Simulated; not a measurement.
# RbPt (built on the sites of a database entry of LiPt): phonons and vibrational spectra

Aim: the vibrations of RbPt (built on the sites of a database entry of LiPt), their spectra, and whether the structure is stable.

Method: DFT PBEsol, scalar-relativistic, plane waves, PAW.

Most raw output is cut from this account.

The structure was built from a prototype and need not be the compound's stable phase.

### 1. Set-up

The structure is hexagonal, space group P-6m2 (No. 187). The conventional cell has a = 3.608 Å, b = 3.608 Å, c = 5.590 Å, α = 90.00°, β = 90.00°, γ = 120.00°. Nearest to Rb lie 6 Pt at 3.49 Å and 6 Rb at 3.61 Å. Nearest to Pt lie 6 Rb at 3.49 Å. Farther neighbours are not listed.

### 2. Bringing the structure to rest

Harmonic phonons are second derivatives at a point where the forces vanish, and they are wanted at zero stress, so atoms and cell are relaxed first.

input.yaml reads:

```yaml
crystal:
  lattice:
    - [3.6082, 0.0, 0.0]
    - [-1.8041, 3.12479, 0.0]
    - [0.0, 0.0, 5.58954]
  atoms:
    - { symbol: Rb, position: [0.0, 0.0, 0.5] }
    - { symbol: Pt, position: [0.6666666667, 0.3333333333, 0.0] }
kpoints:
  mp_grid: { grid: [15, 15, 8] }
hamiltonian:
  xc: pbesol
scf:
  occupations: { method: gaussian, width: 0.1 }
output:
  forces: true
  stress: true
  eigenvalues: true
relax:
  adjacent_minimum: "off"
  f_tol: 0.005
  max_steps: 80
  cell: { stress_tol: 0.05 }
```

Command:

```sh
dft run input.yaml --threads 8 --pin off --max-ram 14336MiB --backend cpu --events-out ev --progress --plain --runs-dir out
```

It took 7.3 s on 8 threads of Intel Xeon 6975P-C (Granite Rapids), shared host; peak memory 0.62 GiB.

Relaxation path:

```tsv
step	energy less that of the first step (eV)	largest force component (eV/Å)	pressure (GPa)	volume (Å³)
1	0.0000	0.0000	-6.83	63.02
2	-0.3449	0.0000	-5.58	54.44
3	-0.5735	0.0000	-3.58	48.47
4	-0.7051	0.0000	-0.26	43.92
5	-0.7124	0.0000	-0.08	43.46
6	-0.7136	0.0000	0.03	43.46
7*	-0.7121	0.0000	0.02	43.46
```

Relaxation steps marked * repeat the geometry before them on a plane-wave basis chosen anew for their cell, so energy and pressure can jump there.

Forces are held to the 12 operations that the run works with; a distortion that breaks them can't arise in this run.

```tsv
cell as run	before	after	change
a (Å)	3.608	3.041	-15.7 %
b (Å)	3.608	3.041	-15.7 %
c (Å)	5.590	5.427	-2.9 %
volume (Å³/atom)	31.51	21.73	-31.0 %
```

Final coordinates:

```xyz
2
Lattice="3.0411 0.0000 0.0000 -1.5205 2.6336 0.0000 0.0000 0.0000 5.4268" Properties=species:S:1:pos:R:3 pbc="T T T"
Rb    0.0000    0.0000    2.7134
Pt    1.5205    0.8779    0.0000
```

Numbers from this step:

```
pressure          : 0.01643 GPa
volume per atom   : 21.73 Å³
gap on the k-mesh : 0 eV
```

In this step the volume went from 31.51 to 21.73 Å³/atom.

### 3. Relaxation

The relaxation is repeated from its end on the same settings, as a check that it has come to rest.

input.yaml: that of step 2 with these lines changed.

```diff
@@ -2,5 +2,5 @@
   lattice:
-    - [3.6082, 0.0, 0.0]
-    - [-1.8041, 3.12479, 0.0]
-    - [0.0, 0.0, 5.58954]
+    - [3.0410594397, 0.0, 0.0]
+    - [-1.5205297199, 2.6336347292, 0.0]
+    - [0.0, 0.0, 5.4268497434]
   atoms:
```

Elapsed: 1.7 s, on 8 threads; peak memory 0.56 GiB; 11 s of CPU time.

Little changed from the start: no atom moved by 0.005 Å and no cell edge by 0.1 %.

Numbers from this step:

```yaml
pressure: 0.01641 GPa
```

In this step the volume went from 21.73 to 21.73 Å³/atom.

### 4. Tight relaxation

Phonons need a cell at rest on their own settings, so the relaxation is repeated with tight tolerances on forces and stress on the k mesh and occupations of the first response run.

input.yaml, the sections that differ from step 3:

```yaml
scf:
  occupations: { method: methfessel_paxton, width: 0.2 }
relax:
  adjacent_minimum: "off"
  f_tol: 0.001
  max_steps: 60
  cell: { stress_tol: 0.01 }
# crystal, kpoints, hamiltonian, output: as in step 3
```

Elapsed: 2.5 s, on 8 threads; peak memory 0.56 GiB.

Little changed from the start: no atom moved by 0.005 Å and no cell edge by 0.1 %.

Numbers from this step:

```yaml
pressure: 0.001658 GPa
volume_per_atom: 21.74 Å³
```

The forces vanish by symmetry and the pressure is 0.002 GPa, within the tolerances set. The cell now holds 21.74 Å³/atom.

### 5. Linear response at the zone centre

The zone centre comes first: it holds the modes that light can see, as far as symmetry allows. No field response is asked, since the mesh shows no gap.

input.yaml, the sections that differ from step 4:

```yaml
crystal:
  lattice:
    - [3.0415158778, 0.0, 0.0]
    - [-1.5207579389, 2.6340300162, 0.0]
    - [0.0, 0.0, 5.4261023102]
  atoms:
    - { symbol: Rb, position: [0.0, 0.0, 0.5] }
    - { symbol: Pt, position: [0.6666666667, 0.3333333333, 0.0] }
output:
  eigenvalues: true
phonons:
  method: dfpt
# kpoints, hamiltonian, scf: as in step 4
# relax: removed
```

The job ended after 8.7 s (8 threads; peak memory 0.97 GiB).

Numbers from this step:

- sum-rule residual before enforcement: 9.88e-5 eV/Å²
- point group: -6m2
- highest optical mode at the zone centre (no LO-TO term): 133.1 cm⁻¹
- lowest optical zone-centre mode: 36.09 cm⁻¹

Patterns of degenerate modes are one choice out of their space. The modes at Γ (shares of kinetic energy by element, %):

```tsv
mode	frequency (cm⁻¹)	symmetry	Rb %	Pt %
1	0.0	acoustic	30	70
2	0.0	acoustic	30	70
3	0.0	acoustic	30	70
4	36.1	E'	70	30
5	36.1	E'	70	30
6	133.1	A2''	70	30
```

Displacements in mode 5 (36.1 cm⁻¹), the largest set to 1:
```
Rb1  0.00  1.00  0.00
Pt2  0.00 -0.44  0.00
```

Displacements in mode 6 (133.1 cm⁻¹), the largest set to 1:
```
Rb1  0.00  0.00  1.00
Pt2  0.00  0.00 -0.44
```

Before it was imposed, the acoustic sum rule was missed by 9.9e-5 eV/Å². Small misses are needed for a sound result but don't prove that mesh and cutoff are converged. The lowest optical mode is real, 36.1 cm⁻¹.

### 6. The dispersion

Stability and thermal properties need the whole zone. Linear response on a 3×3×2 q mesh gives force constants as far as a supercell of that size would.

input.yaml, the sections that differ from step 5:

```yaml
phonons:
  method: dfpt
  qmesh: [3, 3, 2]
  temperatures: { t_max: 1000, t_step: 50 }
  qpath:
    path:
      - [[0.0, 0.0, 0.0], [0.5, 0.0, 0.0], [0.33333333, 0.33333333, 0.0], [0.0, 0.0, 0.0], [0.0, 0.0, 0.5], [0.5, 0.0, 0.5], [0.33333333, 0.33333333, 0.5], [0.0, 0.0, 0.5]]
      - [[0.5, 0.0, 0.5], [0.5, 0.0, 0.0]]
      - [[0.33333333, 0.33333333, 0.5], [0.33333333, 0.33333333, 0.0]]
    npoints: 10
# crystal, kpoints, hamiltonian, scf, output: as in step 5
```

Run time: 56 s. Hardware: 8 threads; peak memory 1.4 GiB; 6.9 min of CPU time.

This step gave:

| Quantity | Value |
| --- | --- |
| sum-rule residual before enforcement | 9.03e-5 eV/Å² |
| lowest frequency on the path | -67.36 cm⁻¹ |
| highest frequency on the path or at a solved wavevector | 207.6 cm⁻¹ |
| lowest mode on the q mesh (acoustic modes at Γ apart) | -67.36 cm⁻¹ |

Frequencies (cm⁻¹) solved at each irreducible wavevector; negative means imaginary. Frequencies by wavevector, by row:

```tsv
q in reciprocal lattice units	star	mode 1	mode 2	mode 3	mode 4	mode 5	mode 6
0 0 0	1	0	0	0	36.1	36.1	133.1
0 0 -0.5	1	19.6	19.6	32	32	93.1	121.3
0 0.3333 0	6	20	23.7	37.6	94.6	113.3	180.7
0 0.3333 -0.5	6	-44.6	29.9	91.9	93.3	96.9	180.9
0.3333 0.3333 0	2	-26	-16.1	39	105.4	173.4	173.5
0.3333 0.3333 -0.5	2	-67.4	-20.8	79.7	98.3	172.4	176.4
```

Interpolated from a 3×3×2 q mesh. The phonon branches at the labelled points (cm⁻¹):

```tsv
point	branch 1	branch 2	branch 3	branch 4	branch 5	branch 6
Γ	0	0	0	36	36	133
halfway	23	23	32	80	120	149
M	9	20	40	106	107	208
halfway	-18	12	40	106	133	198
K	-26	-16	39	105	173	174
halfway	16	27	35	98	116	159
Γ	0	0	0	36	36	133
halfway	13	13	34	34	60	130
A	20	20	32	32	93	121
halfway	-28	30	78	95	102	149
L	-60	27	85	100	104	208
halfway	-63	11	82	97	134	199
H	-67	-21	80	98	172	176
halfway	-36	28	88	98	104	160
A	20	20	32	32	93	121
jump to L	-60	27	85	100	104	208
halfway	-49	24	70	104	105	208
M	9	20	40	106	107	208
jump to H	-67	-21	80	98	172	176
halfway	-56	-24	68	102	173	175
K	-26	-16	39	105	173	174
```

Tetrahedra on a 24×24×12 mesh, mean over bins of 5 cm-1. Interpolated from a 3×3×2 q mesh. Table of phonon density of states by wavenumber; read off at these points:

```tsv
wavenumber (cm⁻¹)	phonon density of states (1/cm⁻¹/cell)
-68	0.00158
-58	0.0179
-48	0.0164
-38	0.0148
-28	0.0155
-22	0.0182
-18	0.0187
-12	0.0140
-2	0.00939
8	0.0144
18	0.0332
22	0.0659
28	0.0624
38	0.00937
48	0.0200
58	0.0192
68	0.0232
72	0.0261
82	0.0365
92	0.0232
102	0.0593
108	0.0655
112	0.0431
122	0.0232
132	0.0149
142	0.0103
152	0.00953
162	0.00888
168	0.00815
178	0.0102
188	0.0290
198	0.0190
208	0.00758
```

The partial phonon density of states has structure finer than the step of the table below, so its rows give means over 5 cm⁻¹, whole bins alone (the curve runs from -77 to 223 cm⁻¹). Peaks (cm⁻¹: height): Pt -18.5: 0.0188, 25.0: 0.0725, 81.6: 0.0171, 106.2: 0.0389; Rb 49.5: 0.0171, 62.8: 0.0199, 72.2: 0.0212, 83.5: 0.0260, 108.1: 0.0309, 162.9: 0.0120, 187.4: 0.0275.

Phonopy on the run's constants, 21x21x11 mesh, Gaussian sigma 2.1 cm-1. Interpolated from a 3×3×2 q mesh. Table of partial phonon density of states by wavenumber; means over each step; values in 1/cm⁻¹/cell:

```tsv
wavenumber (cm⁻¹)	Pt	Rb
-70	4.7e-4	2.8e-4
-65	0.00414	0.00235
-60	0.00944	0.00496
-55	0.0118	0.00570
-50	0.0114	0.00489
-45	0.0123	0.00474
-40	0.0113	0.00386
-35	0.0102	0.00281
-30	0.0128	0.00299
-25	0.0156	0.00263
-20	0.0179	0.00173
-15	0.0158	0.00116
-10	0.0114	6.8e-4
-5	0.00863	5.6e-4
0	0.00450	3.4e-4
5	0.00665	6.3e-4
10	0.0190	0.00152
15	0.0288	0.00153
20	0.0484	0.00181
25	0.0660	0.00212
30	0.0307	0.00181
35	0.00449	0.00539
40	0.00421	0.0106
45	0.00617	0.0109
50	0.00867	0.0146
55	0.00500	0.00803
60	0.00889	0.0147
65	0.00733	0.0138
70	0.0111	0.0161
75	0.00857	0.0170
80	0.0136	0.0205
85	0.0107	0.0236
90	0.00843	0.0145
95	0.0185	0.0207
100	0.0320	0.0223
105	0.0372	0.0283
110	0.0253	0.0284
115	0.0139	0.0248
120	0.00736	0.0207
125	0.00507	0.0204
130	0.00292	0.0162
135	8.8e-4	0.0113
140	4.0e-4	0.00905
145	3.1e-4	0.0108
150	2.5e-4	0.00943
155	1.9e-4	0.00846
160	1.4e-4	0.00865
165	1.4e-4	0.00924
170	7.5e-5	0.00701
175	1.1e-4	0.00987
180	1.4e-4	0.0132
185	2.4e-4	0.0215
190	2.7e-4	0.0251
195	2.0e-4	0.0203
200	1.6e-4	0.0181
205	1.1e-4	0.0138
210	2.8e-5	0.00339
215	0	5.7e-5
220	0	0
```

Second derivatives of the energy by pair, one row for each kind of neighbour of each atom listed. Each entry sums the pair over the periodic images of the supercell that the q mesh stands for, and in a polar crystal it holds the long-range dipole part too. Force constants by pair, by row:

```tsv
atom	neighbour	distance (Å)	third of the trace (eV/Å²)	along the pair's line (eV/Å²)
Rb1	itself	0	4.877	–
Rb1	Rb	3.042	-0.5368	-2.264
Rb1	Pt	3.232	-0.2843	-1.067
Rb1	Pt	4.438	0.0134	0.0669
Rb1	Rb	5.268	-0.0191	-0.027
Rb1	Pt	5.38	0.0242	0.0352
Rb1	Rb	5.426	-0.0407	-0.1724
Rb1	Rb	6.22	-0.0141	-0.0255
Pt2	itself	0	2.47	–
Pt2	Pt	3.042	-0.0664	0.1172
Pt2	Rb	3.232	-0.2843	-1.067
Pt2	Rb	4.438	0.0134	0.0669
Pt2	Pt	5.268	-0.1012	-0.1932
Pt2	Rb	5.38	0.0242	0.0352
Pt2	Pt	5.426	-0.0945	-0.3087
Pt2	Pt	6.22	-0.0455	-0.102
```

Symmetry leaves 6 wavevectors to solve. The lowest mode among them, the acoustic zeros apart, lies at q = (0.333, 0.333, -0.5) and is imaginary, 67.4i cm⁻¹, so the energy falls along it.

### 7. Outcome

- space group after relaxation (within 0.01 Å): P-6m2
- volume per atom: 21.7 Å³
- electronic character: no gap on this mesh
- highest optical mode at the zone centre (no LO-TO term): 133 cm⁻¹
- lowest optical zone-centre mode: 36.1 cm⁻¹
- lowest mode on the q mesh (acoustic modes at Γ apart): -67.4 cm⁻¹
- highest frequency on the path or at a solved wavevector: 208 cm⁻¹
- imaginary modes on the 3×3×2 q mesh: yes

**Reading.** Modes are clearly imaginary (beyond 10i cm⁻¹) at 3 of the 6 irreducible wavevectors, most at q = (0.333, 0.333, -0.5) (67.4i cm⁻¹), so this structure is not a minimum of the energy. The optical modes at Γ span 36 to 133 cm⁻¹. The highest mode in this list at Γ, 133.1 cm⁻¹, has its largest share on Rb (70 % of the kinetic energy). With no gap, or one that is small against the smearing, the frequencies hang on the k mesh and the smearing, most of all near Kohn anomalies. The phonon runs are without spin polarisation, although the cell has an odd electron count. Spin-orbit coupling is left out, which can matter for the heavy elements here. A phonon run warned that its eigensolver left some bands unconverged in a pass. The starting cell was built on a prototype and not taken from a measurement, so the phase need not exist. These are harmonic frequencies at zero temperature: anharmonic shifts, linewidths and thermal expansion are left out.

[Logs are printed without paths, hosts, clocks, repeated set-up lines and the standing remarks that a program may print on its own settings, such as how far it seeks lower states.]

[Hosts, paths, dates, database ids (printed as entryN), source tags and the programs' standing remarks are cut or masked in the printed files.]
